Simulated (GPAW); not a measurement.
Entries from a set of simulations; values are calculated unless marked as measured.

A carbon nanotube (4, 4); a C-C pair replaced by N-N: transmission at several levels. The cell holds 192 atoms: 190 C and 2 N. Cell: a = 13.424 Å, b = 13.424 Å, c = 29.514 Å, α = 90.0°, β = 90.0°, γ = 90.0°. Regions: left lead, 80 atoms (80 C); channel, 32 atoms (30 C and 2 N); right lead, 80 atoms (80 C). Vacuum lies along a and b. The structure is stacked along c, and the current runs across the ab planes. The calculation used GPAW LCAO, PAW setups; Landauer transmission from Green's functions with principal layers (ASE), zero bias (and 1 further level or step) in GPAW 26.7.0, with szp(dzp) basis, PBE, grid spacing 0.18 Å, smearing width 0.1 eV, energies (-2, 2, 0.05) eV, broadening 0.0001 eV, 1×1×3 SCF mesh, 15 k-points along the leads, period 7.37854 Å, temperature 77 K, bias (0.1, 0.2, 0.5, 1, 1.5, 2) V, repeats 2 in one of its runs. The conductance is 0.988 G₀, the transmission at the Fermi level, mean of the spins is 0.982 and the thermopower is -2.76 μV/K. It took 4 runs, 55 min in all on 1 thread of AMD EPYC 9R14 (Zen 4), shared host (the runs of this entry). In the szp basis the junction conducts 0.988 G₀ at 77 K, with T = 0.982 a spin at the Fermi level; the sz basis reaches that conductance within 10 %. At the Fermi level two eigenchannels carry the current (0.94 and 0.044). The geometry was built from estimated bond lengths and not relaxed, so the numbers describe this model structure. The currents use the zero-bias T(E) throughout, which holds only while the bias is small against the distance to the nearest feature.

[Hosts, paths, dates, database ids (printed as entryN), source tags and the programs' standing remarks are cut or masked in the printed files.]
